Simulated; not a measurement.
## BiN (built on the sites of a database entry of YN), mode at q = (0, -0.5, -0.5) of 144.4i cm⁻¹, pattern of space group no. 11: energy from the parent against largest atomic shift, fitted and tested on a withheld row

System: BiN (built on the sites of a database entry of YN), mode at q = (0, -0.5, -0.5) of 144.4i cm⁻¹, pattern of space group no. 11, 2 Bi and 2 N in the cell. Cell as run: a = 3.593, b = 3.593, c = 5.082 Å, angles 90.0, 90.0, 90.0°, 4 atoms. From the study “BiN (built on the sites of a database entry of YN): a soft mode frozen in”.

Method: DFT PBEsol, scalar-relativistic, plane waves, PAW. Settings shared by all rows: cutoff 420 eV, Gaussian occupations, smearing width 0.02 eV. Each path keeps the symmetry of its pattern, so a lower phase may lie along a pattern not tried. Spin-orbit coupling is left out, which can matter for the heavy elements here. The starting cell was built on a prototype and not taken from a measurement, so the phase need not exist.

Computed values, one withheld:

```csv
largest atomic shift (Å),energy from the parent (meV/atom)
0,0.00
0.04,-0.94
0.08,-3.18
0.14,?
0.22,-12.22
0.32,-5.64
0.45,68.90
```

Q: Choose a law, fit it, and give the withheld energy from the parent (largest atomic shift = 0.14 Å).

**Law.** Measured from the parent, where it is zero, the energy is expanded in even powers of the amplitude, as for a mode whose two signs are alike. In symbols, E = c2 u² + c4 u⁴ + c6 u⁶, with energy from the parent in meV/atom.

**Fit.** Least squares on 5 rows gives c2 = -430.874, c4 = 3540.51 and c6 = 1320.33.

```csv
largest atomic shift (Å),computed,fit,computed − fit
0.04,-0.94,-0.680,-0.260
0.08,-3.18,-2.612,-0.568
0.22,-12.22,-12.411,0.191
0.32,-5.64,-5.579,-0.061
0.45,68.90,68.895,0.005
```

The quadratic term is negative, so the parent is unstable along this mode; the fit's minimum lies at u = 0.243 Å, 12.8 meV/atom down.

**Prediction.** At largest atomic shift = 0.14 Å the law predicts -7.075 meV/atom. The computed value is -7.48 meV/atom, 0.405 below the prediction. The row lies between fitted rows, so this is an interpolation. The miss is 1.4 times the rms residual of the fit, 0.293.

Wall times in the study that this comes from, which may hold more runs than are used here (BiN, cutoff 420 eV), all on 4 threads of Arm Neoverse V2, shared host:

| run | level | atoms | k-mesh | q-mesh | runs | wall time |
| --- | --- | --- | --- | --- | --- | --- |
| SCF | PBEsol | 2 | 8×8×8 | – | 1 | 0.33 s |
| cell relaxation | PBEsol | 2 | 8×8×8 | – | 1 | 3 s |
| cell relaxation | PBEsol | 2 | 10×10×10 | – | 2 | 1.7 to 4.4 s each |
| cell relaxation | PBEsol | 2 | 12×12×12 | – | 6 | 2.1 to 28 s each |
| DFPT phonons | PBEsol | 2 | 12×12×12 | – | 3 | 4.7 to 68 s each |
| DFPT phonons | PBEsol | 2 | 12×12×12 | 4×4×4 | 1 | 2.7 min |
| SCF | PBEsol | 2 | 12×12×12 | – | 25 | 0.53 to 3.3 s each |
| DFPT phonons and Raman tensors | PBEsol | 2 | 10×10×10 | – | 1 | 4.5 min |
| SCF | PBEsol, spin-orbit | 2 | 12×12×12 | – | 1 | 8.5 s |
| SCF | PBEsol | 4 | 10×10×6 | – | 21 | 1.5 to 3.6 s each |
| SCF | PBEsol, spin-orbit | 4 | 10×10×6 | – | 1 | 15 s |
| cell relaxation | PBEsol | 4 | 10×10×6 | – | 2 | 27 to 90 s each |
| cell relaxation | PBEsol | 4 | 8×8×6 | – | 2 | 14 s each |
| DFPT phonons | PBEsol | 4 | 8×8×6 | – | 2 | 21 to 26 s each |

[Logs are printed without paths, hosts, clocks, repeated set-up lines and the standing remarks that a program may print on its own settings, such as how far it seeks lower states.]

[Hosts, paths, dates, database ids (printed as entryN), source tags and the programs' standing remarks are cut or masked in the printed files.]
